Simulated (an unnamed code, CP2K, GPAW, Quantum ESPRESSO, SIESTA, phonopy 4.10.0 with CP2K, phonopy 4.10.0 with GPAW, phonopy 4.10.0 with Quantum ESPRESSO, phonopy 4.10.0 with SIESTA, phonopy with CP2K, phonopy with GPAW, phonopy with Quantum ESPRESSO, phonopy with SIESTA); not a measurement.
# K3HO (Pm-3m): frozen phonons in the unit cell

Aim: the zone-centre modes of K3HO (Pm-3m) from the forces on displaced atoms, in more than one program.

Method: DFT LDA, plane waves, GBRV ultrasoft pseudopotentials (first level), in Quantum ESPRESSO 7.5.

The structure was built from a prototype and need not be the compound's stable phase.

### 1. The structure

The structure is cubic, space group Pm-3m (No. 221). Conventional cell: a = 5.282 Å, b = 5.282 Å, c = 5.282 Å, α = 90.00°, β = 90.00°, γ = 90.00°. Nearest to H lie 12 K at 3.73 Å. Nearest to O lie 6 K at 2.64 Å. Nearest to K lie 2 O at 2.64 Å. Farther neighbours and most contacts between anions are not listed.

### 2. A probe with smearing

A cheap run with smearing and empty bands tells whether the crystal has a gap, which sets the smearing width and the k meshes later on.

This step: DFT LDA, scalar-relativistic, plane waves, PAW; PAW set soft_1 (unnamed code).

input.yaml

```yaml
crystal:
  lattice:
    - [5.282, 0.0, 0.0]
    - [0.0, 5.282, 0.0]
    - [0.0, 0.0, 5.282]
  atoms:
    - { symbol: H, position: [0.0, 0.0, 0.0] }
    - { symbol: O, position: [0.5, 0.5, 0.5] }
    - { symbol: K, position: [0.5, 0.5, 0.0] }
    - { symbol: K, position: [0.5, 0.0, 0.5] }
    - { symbol: K, position: [0.0, 0.5, 0.5] }
kpoints:
  mp_grid: { grid: [4, 4, 4] }
hamiltonian:
  xc: lda
  pseudopotentials: { kind: paw, paw: { folder: soft_1 }, xc_functional: pbe }
scf:
  occupations: { method: gaussian, width: 0.1 }
output:
  forces: true
  stress: true
  eigenvalues: true
```

The run is started by

```bash
> dft run input.yaml --threads 2 --pin off --max-ram 5120MiB --backend cpu --events-out ev --progress --plain --runs-dir out
```

Then come: the level's own cell, Quantum ESPRESSO LDA; forces on displaced atoms, Quantum ESPRESSO LDA (own cell); from forces to phonons, Quantum ESPRESSO LDA (own cell); forces on displaced atoms, GPAW LDA; force constants by phonopy, GPAW LDA; side by side: Quantum ESPRESSO LDA GBRV ultrasoft 45 (own cell) and GPAW LDA 650; the level's own cell, SIESTA LDA DZP; displaced cells, SIESTA LDA DZP (own cell); from forces to phonons, SIESTA LDA DZP (own cell); side by side: Quantum ESPRESSO LDA GBRV ultrasoft 45 (own cell) and SIESTA LDA DZP (own cell); displaced cells, CP2K GFN1-xTB; from forces to phonons, CP2K GFN1-xTB; the two compared: Quantum ESPRESSO LDA GBRV ultrasoft 45 (own cell) and CP2K GFN1-xTB; the ladder. Settings of the main run: X LDA, P GBRV ultrasoft, cutoff 45 Ry, smearing width 0.002 Ry, 4×4×4 k-mesh, own relaxed cell on, 1×1×1 supercell, displacement 0.02 Å, n displaced cells 3.

Before running: what should come out for the highest and lowest optical mode, Quantum ESPRESSO LDA GBRV ultrasoft 45 (own cell)?

With Quantum ESPRESSO LDA the optical modes of K3HO at the zone centre run from 167i to 293 cm⁻¹, so the structure is a saddle point at this level. Without the LO-TO term the highest polar mode is the transverse one. In the first level's cell, GPAW LDA 650 misses Quantum ESPRESSO LDA GBRV ultrasoft 45 by 0.46 %, and CP2K GFN1-xTB, the farthest, misses it by 97 % of its highest frequency (root mean square). Each in its own relaxed cell, SIESTA LDA DZP misses Quantum ESPRESSO LDA GBRV ultrasoft 45 by 15 % of its highest frequency (root mean square).

| Property | Result |
| --- | --- |
| highest and lowest optical mode, Quantum ESPRESSO LDA GBRV ultrasoft 45 (own cell) | 293 and -167 cm⁻¹ |
| highest and lowest optical mode, GPAW LDA 650 | 294 and -168 cm⁻¹ |
| highest and lowest optical mode, SIESTA LDA DZP (own cell) | 371 and -168 cm⁻¹ |
| highest and lowest optical mode, CP2K GFN1-xTB | 251 and -562 cm⁻¹ |
| highest optical zone-centre mode (no LO-TO term) (first level) | 292.9 cm⁻¹ |

Of the further levels GPAW LDA 650 and SIESTA LDA DZP (own cell) stand closest, 15 % apart by the same measure. Imaginary modes count as negative numbers here; near zero a small change of the force constants moves a frequency far, so these shares overstate differences in soft modes and another measure could rank the levels otherwise. Where modes are paired by rank, a crossing of modes can hide larger changes than these shares show. Every level has imaginary modes at the zone centre, so this structure is a saddle point. No LO-TO term was added to the displaced-cell results, so polar modes near Γ lack their splitting. Fitted and semiempirical models are trusted only near the systems that they were fitted to. These are harmonic frequencies at zero temperature: anharmonic shifts and linewidths and thermal expansion are left out. The unnamed code's run uses PAW files made for PBE under another functional. The structure is a hypothetical one, built on a prototype.

Wall times in the study that this comes from, which may hold more runs than are used here (K3HO, 5 atoms), on shared hosts:

| program | run | level | k-mesh | cutoff | basis | supercell | hardware | wall time |
| --- | --- | --- | --- | --- | --- | --- | --- | --- |
| unnamed code | SCF | LDA | 4×4×4 | 420 eV | – | – | 2 threads of Arm Neoverse V2 | 0.93 s |

[Host names and launcher messages were left out of these logs when they were recorded.]

[Logs are printed without paths, hosts, clocks, repeated set-up lines and the standing remarks that a program may print on its own settings, such as how far it seeks lower states.]

[Hosts, paths, dates, database ids (printed as entryN), source tags and the programs' standing remarks are cut or masked in the printed files.]
